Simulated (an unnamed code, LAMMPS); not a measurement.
# A ladder of settings on free surface of aqueous Rb+ and triflate, 4.2 mol of salt per kg of water at 330 K (147 atoms), part 3 of 3

One fixed geometry of free surface of aqueous Rb+ and triflate, 4.2 mol of salt per kg of water at 330 K (147 atoms) is solved on a ladder of settings.

unnamed code; Kohn-Sham DFT, PBE+D4, PAW (set soft_2), plane waves.

The cell: 49 O, 3 S, 3 C, 9 F, 80 H and 3 Rb. The network of contacts between molecules at the start is that of the classical potential that made the cell. The concentration wasn't checked against solubility and may exceed it. Sampling is at Γ alone, for a cell whose shortest periodic width is 11 Å.

So far. Step 5 (Functional HSE06+D4): Forces differ from the reference by 406 meV/Å r.m.s., 58 % of their size; the gap by +1.9 eV. It took 3.7 min and 19 cycles; the reference's time can't be set against it, since the two runs asked for unlike analyses. The program warns that the dispersion model switches parameters near this geometry, so part of the change in forces and pressure may be an artefact.

## Step 7: Own harder PAW set (1050 eV)

The potentials are swapped, which tests an error that a higher cutoff doesn't remove. Both sets freeze the same number of core electrons. Besides, the cutoff goes from 420 to 1050 eV.

This step: Kohn-Sham DFT, PBE+D4, PAW (dft set), plane waves (unnamed code).

Input file input.yaml:

```yaml
crystal:
  lattice:
    - [10.72699, 0.0, 0.0]
    - [0.0, 10.72699, 0.0]
    - [0.0, 0.0, 26.24282]
  atoms:
    [... the 147 atom lines of step 3 ...]
kpoints:
  mp_grid: { grid: [1, 1, 1] }
hamiltonian:
  xc: pbe
  dispersion: d4
  pseudopotentials: { kind: paw, source: dft }
scf:
  occupations: { method: fixed }
output:
  forces: true
  populations: true
  dos:
    method: { smearing: { sigma: 0.1 } }
    de: 0.1
    projected: { site_lists: { C: [C], F: [F], H: [H], O: [O], Rb: [Rb] } }
  eigenvalues: true
```

Run with:

```sh
dft run input.yaml --threads 8 --pin off --max-ram 15872MiB --backend cpu --events-out ev --progress --plain --runs-dir out
```

Numbers of over 12 decimals in the logs are rounded to 6 here.

Output:

```text
[...]
Crystal: 147 atoms, lattice volume = 3019.717 Å³
Basis set: ecut = 1050 eV, 233403 PW (Γ), exchange–correlation on 256×256×640 points (8 copies of the dense FFT grid, shifted against one another)
Bands: 394, of which v1, the nominal top of the filled ones, is band 247 counted from 1 (246 counted from 0)
Symmetry: 1 space group operations
[...]
k-points: 1
[...]
SCF iter   1: F=—  HF=-49717.784343 eV  |F-HF|=—  |Δ(HF+E_count)|=         —  Δρ=9.65e-2  dr2=2.54e2  ethr=3.10e-3  ⟨swp⟩=5.0  Hψ=1632  notcnv=0  defer=145
[...]
SCF iter  11: F=—  HF=-49643.514825 eV  |F-HF|=—  |Δ(HF+E_count)|=   3.66e-7  Δρ=3.61e-6  dr2=2.24e-7  ethr=2.16e-10  ⟨swp⟩=3.0  Hψ=694  notcnv=0  defer=145
SCF iter  12: F=-49643.514825 eV  HF=-49643.514825 eV  |F-HF|=8.86e-9  |Δ(HF+E_count)|=   5.93e-8  Δρ=8.75e-7  dr2=1.22e-8  ethr=2.02e-11  ⟨swp⟩=29.0  Hψ=5048  notcnv=0
[...]
SCF 1 converged in 12 iterations: F = -49643.514825 eV  dr2 = 1.22e-8
[...]
SCF converged after 12 iterations
the last check of whether an eigenvalue changes by more than its tolerance under the output density was not made (no_room)
Free energy (F): -49643.514825 eV
[...]
Internal energy: -49643.514825 eV  (E = F + TS)
E sigma→0 (E₀):  -49643.514825 eV
Fermi energy:    -3.409705 eV
[...]
Σ components = -49643.514825   (vs F -49643.514825, Δ=0.00e0)
--- Forces (eV/Å), atoms counted from 1 ---
  atom   1  O      0.92317383    -1.94900984     0.00230340
  atom   2  S      0.14085999     1.82750012    -0.67140397
  atom   3  O     -1.68935346     1.17832771     1.08246597
  atom   4  O      0.57565118    -0.66536652     1.36841875
[...]
atom 147  Rb    -0.22156060    -0.37874100    -0.29234762
  max |Σ_I F_I| component: 5.22e-5 eV/Å
--- Band table (eV) ---
[...]
--- Löwdin populations: 147 sites ---
  site symbol       q [e]
     0      O      6.7161
     1      S      3.7819
     2      O      6.7251
[...]
146     Rb      8.1501
  spilling = 0.011897 (of n_electrons = 494.000000)
```

Elapsed: 67 s, on 8 threads of Intel Xeon 6975P-C (Granite Rapids), shared host; peak memory 14 GiB.

Keys that differ from the reference: hamiltonian.pseudopotentials.kind = "paw" and hamiltonian.pseudopotentials.source = "dft".

Forces differ from the reference by 12 meV/Å r.m.s., 1.8 % of their size; the gap by +0.0055 eV. It took 67 s and 12 cycles; the reference's time can't be set against it, since the two runs asked for unlike analyses.

## Step 8: A run with a doubtful setting

The input is spoilt on purpose; the run shows how that looks.

This step: Kohn-Sham DFT, PBE+D4, PAW (set soft_2), localised support functions (medium) (unnamed code).

input.yaml, the sections that differ from step 7:

```yaml
hamiltonian:
  xc: pbe
  dispersion: d4
scf:
  occupations: { method: fixed }
  eigensolver: { kind: { support_functions: { accuracy: medium, radius: 1.5 } } }
  mixing: { beta: 0.2 }
  max_iter: 100
output:
  forces: true
# crystal, kpoints: as in step 7
```

Output:

```text
Warning: scf.eigensolver.kind.support_functions: disabling space-group detection — the functions' gradient is summed over unrotated k-points, so no spatial operation reduces the k-mesh or symmetrises the density; time reversal is kept, so that k and −k are solved as one point where they differ and the mesh holds both, and exact exchange and, on two spinor components, a DFT+U term hold to it where the run has them: [...]
Warning: basis.ecutwfc = 631 eV, auto-derived: no grid that the accuracy of the support functions lays serves the files at the lower one that their records recommend; a deck with other species or settings can derive another value
settings of this run that can trade accuracy for cost: scf.eigensolver.kind.support_functions [...]
Engine: dft, x86_64-unknown-linux-gnu
Pseudopotentials: kind: paw
Pseudopotential: O, paw, valence charge 6, recommended cutoff 420 eV (normal), O.paw
Pseudopotential: S, paw, valence charge 6, recommended cutoff 420 eV (normal), S.paw
Pseudopotential: C, paw, valence charge 4, recommended cutoff 420 eV (normal), C.paw
Pseudopotential: F, paw, valence charge 7, recommended cutoff 420 eV (normal), F.paw
Pseudopotential: H, paw, valence charge 1, recommended cutoff 420 eV (normal), H.paw
Pseudopotential: Rb, paw, valence charge 9, recommended cutoff 420 eV (normal), Rb.paw
[... 5 lines on functional and potentials left out ...]
Error: SCF: the radius of support functions is under 3.29 Å, the least for these sites at the functions' level (scf.eigensolver.kind.support_functions.accuracy). Use scf.eigensolver.kind: auto, or type scf.eigensolver.kind.support_functions.radius at least as long, [...]
```

Elapsed: 3 s, on 8 threads; peak memory 0.9 GiB.

The program refuses radii under 3.29 Å for these atoms at this level.

## Step 9: What each setting buys

Each row is set against the plane-wave reference (Kohn-Sham DFT, PBE+D4, PAW (set soft_2), plane waves; r.m.s. force component 0.697 eV/Å). Energies are set beside the reference only for runs with its functional, potentials and electron count. Times are for 8 threads of Intel Xeon 6975P-C (Granite Rapids), shared host. The reference's time includes ELF and grids, which some other runs skip.

```tsv
run	Δ force, r.m.s. (meV/Å)	share of r.m.s. force (%)	Δ energy (meV/atom)	Δ gap (eV)	cycles	time	host memory (GiB)
reference	-	-	-	-	9	15 s	3.7
isolated slab (cell lengthened by the program)	5.63	0.808	0.0918	-0.0205	10	32 s	6.9
functional HSE06+D4 ‡	406	58.2	-	1.86	19	3.7 min	8.4
functional r2SCAN+D4 (500 eV)	281	40.2	-	0.67	9	37 s	7.8
own harder PAW set (1050 eV)	12.5	1.79	-	0.0055	12	67 s	14
```

‡ The program warns that the dispersion model switches parameters near this geometry, so part of these differences may be an artefact.

## Step 10: What the reference run shows

With the settings judged, the reference run is read for its physics.

Length of the force by element:

```tsv
element	coordination	atoms	mean length of the force (eV/Å)	spread	least	most
C	all	3	2.61	0.376	2.27	3.13
F	all	9	1.62	0.580	0.429	2.22
H	all	80	1.13	0.347	0.225	2.08
O	all	49	0.800	0.473	0.118	2.32
Rb	all	3	0.482	0.199	0.219	0.699
S	all	3	1.96	0.125	1.81	2.12
```

Löwdin charges by element (they lack the spilled electrons, 0.040 e an atom on average):

```tsv
element	coordination	atoms	mean charge (e)	spread	least	most
C	all	3	0.655	0.0212	0.625	0.672
F	all	9	-0.201	0.0202	-0.235	-0.172
H	all	80	0.386	0.0126	0.360	0.429
O	all	49	-0.708	0.026	-0.763	-0.655
Rb	all	3	0.864	0.0115	0.850	0.878
S	all	3	2.29	0.0571	2.21	2.33
```

Density of states as counts of states in windows of 1 eV (from the Fermi level), total and the larger projections:

```tsv
from (eV)	to (eV)	total	O p	H s	F p	Rb p	O s
-18	-17	8.0	0.2	1.8	0.0	0.0	5.9
-17	-14	0.0	0.0	0.0	0.0	0.0	0.0
-14	-13	4.0	0.1	0.0	0.9	0.0	0.4
-13	-12	2.0	0.1	0.0	0.6	0.0	0.2
-12	-11	2.0	0.2	0.1	0.7	0.0	0.3
-11	-10	4.0	0.5	0.1	1.4	0.0	0.6
-10	-9	13.3	1.2	0.3	7.6	0.1	0.4
-9	-8	20.9	4.9	1.3	1.8	10.3	0.7
-8	-7	31.7	16.4	6.2	0.8	6.4	0.7
-7	-6	56.3	35.7	13.7	3.6	0.6	1.0
-6	-5	27.7	8.7	2.0	14.7	0.1	0.6
-5	-4	28.6	12.4	1.1	13.4	0.0	1.1
-4	-3	40.7	32.8	2.5	1.1	0.1	3.0
-3	-2	46.9	39.7	1.5	1.0	0.1	2.7
-2	-1	45.8	43.9	0.3	0.1	0.1	0.6
-1	0	47.1	46.2	0.1	0.1	0.1	0.1
0	1	1.0	1.0	0.0	0.0	0.0	0.0
1	4	0.0	0.0	0.0	0.0	0.0	0.0
4	5	12.2	1.4	2.2	1.0	0.0	1.0
```

With fixed occupations the program's Fermi level is the highest filled level; weight inside the gap is the broadening of levels at its edges.

Between -26 and -18 eV lie 108 more states.

Not all projections were asked for or kept, so they needn't add up to the total.

The levels nearest the highest filled one (over half full), pooled over k-points and spins:

```tsv
level less the highest filled one (eV)	occupation
-0.387	2
-0.356	2
-0.316	2
-0.108	2
-0.0173	2
0	2
4.36	0
4.54	0
4.56	0
4.71	0
4.93	0
4.97	0
```

Planar average of the electrostatic potential energy along the normal, with the Fermi level as zero, after a running mean with a triangular window 4 Å wide at its base:

```tsv
height (Å)	potential energy (eV)
0.0	6.22
0.7	6.23
1.5	6.25
2.2	6.26
2.9	6.28
3.8	6.25
4.5	6.03
5.2	5.61
6.0	5.12
6.7	4.51
7.4	3.58
8.2	2.42
8.9	1.72
9.6	1.72
10.5	2.03
11.2	1.92
12.0	1.53
12.7	1.22
13.4	1.05
14.1	1.09
14.9	1.13
15.6	1.13
16.5	1.00
17.2	1.33
17.9	2.21
18.7	3.14
19.4	3.75
20.1	4.38
20.8	5.15
21.6	5.81
22.3	6.09
23.2	6.15
23.9	6.17
24.6	6.18
25.4	6.20
26.1	6.22
```

Valence density in the cb plane at fractional x = 0.178, with atoms of O and S and C and F and H within 0.2 Å of it. It is the smooth field of the valence electrons, not physical close to the nuclei.

Ten steps, logarithmic in the rise over the least value, from '0' (0.00 × 1e0 e/Å³) to '9' (9.33 × 1e0 e/Å³), each cell a mean:
```
00001221000001110013456521002478852112443100
00001221000011110013466531001467642125886300
00001222100001110001346531002455543346998410
00013454200000000000124420012443455556775200
00025787410000000000001100012455555666532100
00025887410000000000000000001334333466421000
00013565310000000000000000000111112467531000
00001222110000001111000000000000001357531000
00000000000000011221000111000000001133310000
00000000000000011221100111000000112221100000
00000011100000001111001222100001256542000000
00000133321000000000012344310001478863100000
00001367642111100000013555420001478852100000
00002478852111100000013455320001356531000000
00002567642100000112112333210000122210000000
00002443310000001123321111100000000000000000
00011111000000012233320000000000000110000000
01233310000000012322110000000000012332100000
01466521000000012211000000000000024675200000
02467531000000001100000000000000136886310000
01356531000000000000000000000000256765210000
00134420000000000000000000000012244432100000
00012210000000000000011000001245432110000000
00001111000000000001233210001478752000000000
```
Columns run along c (16.0 Å, from fractional 0.24 to 0.85 of the cell), rows up along b (10.7 Å). Atoms in or near the plane, at fractional coordinates: O at (0.67, 0.99), S at (0.67, 0.85), C at (0.74, 0.80), F at (0.78, 0.89), O at (0.32, 0.78), H at (0.30, 0.11), H at (0.55, 0.87), H at (0.31, 0.37), O at (0.71, 0.49), H at (0.71, 0.12).

ELF in the cb plane at fractional x = 0.178, with atoms of O and S and C and F and H within 0.2 Å of it. It is the smooth field of the valence electrons, not physical close to the nuclei.

Ten even steps from '0' (0.00) to '9' (0.94), each cell a mean:
```
01233200013442005878885101587577301577520000
00244200013442005767885100367874102788852000
00122100002331001348996000355456434767873100
03677641000110000026994001352049985777863000
26888872000000000001220000244368972342210000
26877861000000000000000000124444556641000000
15888730000000000000000000001110147764100000
02454210000000011000011000000000158885200000
00000000000001233200022200000000025654100000
00000000000001366400001100000134311000000000
00012210000000245300122210000489865310000000
01256763001100011001577752001588678620000000
01478887213220000003899984000377588531000000
03688788412220000002699972000157887520000000
04899788300000012420268740000024543100000000
01587554200000025762013200000000000000000000
22111010000001225774000000000000122100000000
78752000000013432342000000000003688641000000
89875100000012320000000000000025889862000000
88874100000001110000000000000047878973100000
58994100000000100000000000000159988863100000
36972000000000000000000000022226765531000000
01211000000000000013431000367763111000000000
01122100001221002457874001588787300011000000
```
Columns run along c (16.0 Å, from fractional 0.27 to 0.88 of the cell), rows up along b (10.7 Å). Atoms in or near the plane, at fractional coordinates: O at (0.67, 0.99), S at (0.67, 0.85), C at (0.74, 0.80), F at (0.78, 0.89), O at (0.32, 0.78), H at (0.30, 0.11), H at (0.55, 0.87), H at (0.31, 0.37), O at (0.71, 0.49), H at (0.71, 0.12).

Mean Löwdin charges: C +0.65, F -0.20, H +0.39, O -0.71, Rb +0.86, S +2.29 e (they miss 1.2 % of the electrons, so they add up to more than the cell's charge). The potential slopes across the vacuum by 0.021 eV/Å: the slab bears a dipole, and with periodic images along the normal there is no flat vacuum level to read.

## Step 11: Structure statistics

Bonds and neighbours are counted at the geometry of the runs.

Normalised to the volume that the atoms fill. g(r), total and by pair (bins of 0.2 Å):

```tsv
r (Å)	total	H-H	H-O	H-F	H-C	H-Rb	H-S
0.90	2.61	0.00	7.20	0.00	0.00	0.00	0.00
1.10	3.04	0.00	8.35	0.00	0.00	0.00	0.00
1.30	0.27	0.00	0.00	0.00	0.00	0.00	0.00
1.50	0.52	0.00	0.34	0.46	0.00	0.00	0.00
1.70	1.63	3.62	1.52	0.00	0.00	0.00	0.00
1.90	0.63	0.53	1.08	0.32	0.00	0.00	0.00
2.10	0.71	0.95	1.00	0.24	0.00	0.00	0.00
2.30	0.50	0.99	0.11	0.19	0.59	0.00	0.00
2.50	0.89	1.73	0.37	0.66	0.00	0.00	0.55
2.70	1.39	1.58	0.78	0.71	0.00	0.83	4.29
2.90	1.34	1.45	0.93	0.76	0.72	0.79	1.50
3.10	1.15	0.78	1.60	0.91	0.99	1.97	1.67
3.30	1.54	1.25	2.10	0.99	0.87	2.33	0.00
3.50	1.36	1.33	1.56	0.53	1.77	3.42	0.25
3.70	1.29	1.26	1.49	0.62	0.69	2.58	1.38
3.90	1.19	1.25	1.35	0.62	1.05	0.41	1.69
4.10	1.11	1.20	1.18	0.89	2.06	0.76	1.35
4.30	1.06	1.10	1.04	0.63	1.05	1.20	1.89
4.50	1.01	1.21	0.90	1.06	0.15	0.94	0.63
4.70	1.01	0.99	1.05	1.24	0.58	1.31	1.45
4.90	1.00	1.03	1.04	0.89	0.81	0.40	1.86
5.10	0.98	1.14	0.98	0.77	1.11	1.60	1.22
5.30	0.92	0.89	0.95	0.80	1.01	0.91	1.02
5.50	1.11	1.18	1.12	0.88	0.85	1.48	0.52
5.70	1.06	0.94	1.15	0.76	0.99	1.57	0.88
5.90	1.10	1.23	1.07	0.95	1.19	1.00	1.18
6.10	1.08	0.96	1.24	1.03	1.19	1.62	0.43
6.30	1.02	1.03	1.08	0.86	0.56	1.46	0.97
```

Bonds by pair of elements; cutoffs follow the first minimum of g(r), held within bounds set by covalent radii, and pairs that aren't listed don't count as bonded:

```tsv
pair A-B	cutoff (Å)	bonds	mean length (Å)	spread (Å)	shortest (Å)	B about A	A about B
H-O	1.21	80	1	0	1	1	1.63
O-Rb	3.35	18	2.92	0.176	2.67	0.367	6
O-S	1.93	9	1.46	0.024	1.44	0.184	3
F-C	1.62	9	1.38	0.022	1.34	1	3
F-Rb	3.62	1	3.21	0	3.21	0.111	0.333
C-S	2.21	3	1.88	0.052	1.83	1	1
```

The cutoff for O-Rb falls short of the minimum of g(r), so counts run low and odd coordinations can be artefacts.

How many atoms have how many bonded neighbours:

```tsv
element	mean	1	2	3	4	5	6	8
C	4	0	0	0	3	0	0	0
F	1.11	8	1	0	0	0	0	0
H	1	80	0	0	0	0	0	0
O	2.18	7	26	16	0	0	0	0
Rb	6.33	0	0	0	0	1	1	1
S	4	0	0	0	3	0	0	0
```

Bond angles (no mean is given where the spread exceeds 20°):

```tsv
angle	count	mean (°)	spread (°)
O-Rb-O	46	-	-
H-O-H	40	110	0
H-O-Rb	32	-	-
F-C-F	9	106	3.2
F-C-S	9	112	3.9
```

Hydrogen bonds between water molecules (O–O under 3.5 Å, H–O···O angle under 30°):

```tsv
hydrogen bonds to other water	molecules
0	1
1	4
2	17
3	14
4	4
```

First shells of the ions:

```tsv
ion	count	shell	mean number
Rb	3	water O within 3.8 A	7.67
```

Bond length by coordination (bonds to H left out):

```tsv
element	coordination	atoms	mean bond length (Å)
F	1	8	1.38
F	2	1	2.28
O	1	7	1.46
O	2	2	2.11
O	3	16	2.94
Rb	5	1	3.03
Rb	6	1	2.82
Rb	8	1	2.97
```

For some of the pairs, g(r) has its first main peak near 1.62 Å (H-H), 1.00 Å (H-O) and 2.75 Å (H-S). The 40 water molecules hold 2.4 hydrogen bonds each to other water on average, with a mean O–O distance of 2.90 Å. Ion shells in this frame: Rb 7.7 (water O within 3.8 Å).

The surroundings of S10, one of the 3 S atoms, nearest first, numbered as they follow in the input and with coordinates relative to it.

```tsv
atom	x	y	z	distance (Å)	bonds	Löwdin charge (e)	Fx	Fy	Fz (eV/Å)
S10	0.00	0.00	0.00	0.00	4	2.32	-1.01	1.10	1.50
O12	0.37	-1.37	0.27	1.44	1	-0.70	0.18	-1.11	-0.79
O9	0.75	0.97	0.79	1.46	1	-0.74	0.79	0.66	-0.15
O11	-1.44	0.20	0.16	1.46	1	-0.71	0.08	0.04	-0.97
C13	0.46	0.35	-1.73	1.83	4	0.67	0.63	0.94	-1.97
F15	-0.38	-0.33	-2.53	2.58	1	-0.19	0.40	0.11	0.10
F14	1.74	-0.09	-1.90	2.58	1	-0.20	-0.91	0.34	-0.03
H60	1.69	-1.89	0.87	2.68	1	0.38	0.73	-0.14	0.95
H80	-0.16	1.72	2.11	2.73	1	0.39	-0.27	-0.17	1.15
H74	-2.41	-0.72	1.09	2.75	1	0.39	-0.74	0.05	0.57
H95	-2.15	1.73	0.15	2.76	1	0.38	-1.08	0.55	-0.14
F16	0.42	1.70	-2.15	2.78	1	-0.24	-0.03	-1.90	1.14
```

The column of bonds counts only the pairs H-O within 1.21 Å, O-Rb within 3.35 Å, O-S within 1.93 Å, F-C within 1.62 Å, F-Rb within 3.62 Å, C-S within 2.21 Å; other neighbours, such as metal atoms beside each other in a compound, aren't counted, and periodic images can show an atom twice.

## Step 12: Results

| Item | Value |
| --- | --- |
| free energy per atom | -337.5713 eV/atom |
| r.m.s. force component | 0.6974 eV/Å |
| gap (highest filled to lowest empty level) | 4.362 eV |
| wall time of the 5 DFT runs | 6.3 min |

In words: Tightening the reference moves its forces by 0.81 % with cutting off the images along the normal, within the tolerance. No finished run tests a higher cutoff or a denser k-mesh on its own, so convergence there is open. Functional HSE06+D4 (58 %) is in doubt, since the dispersion model switches parameters near this geometry. Among the changes of functional, dispersion, potentials or spin set against this reference that can be judged, functional r2SCAN+D4 (500 eV) moves the forces most, by 281 meV/Å r.m.s. (40 %). Left aside here: functional HSE06+D4 (406 meV/Å).

In the run with isolated slab (cell lengthened by the program): the potential stands 6.03 eV above the highest filled level over the upper face and 6.44 eV under the lower one, a reading of the ionisation potential at this level; the difference is the slab's dipole. In the reference run: between filled and empty levels lie 4.36 eV (at Γ alone); a semilocal functional tends to put such gaps too low. The 40 water molecules hold 2.4 hydrogen bonds each to other water on average, with a mean O–O distance of 2.90 Å.

**Limits.** The force components of 0.70 eV/Å r.m.s. reflect the temperature of the frame as well as the gap between the generating potential and DFT, above all in bond lengths inside molecules. The program warns that the dispersion model switches its C6 values near this geometry, which can put artefacts into forces and pressure. The slab bears a dipole and has periodic images along its normal, so a spurious field crosses the vacuum.

[Logs are printed without paths, hosts, clocks, repeated set-up lines and the standing remarks that a program may print on its own settings, such as how far it seeks lower states.]

[Hosts, paths, dates, database ids (printed as entryN), source tags and the programs' standing remarks are cut or masked in the printed files.]
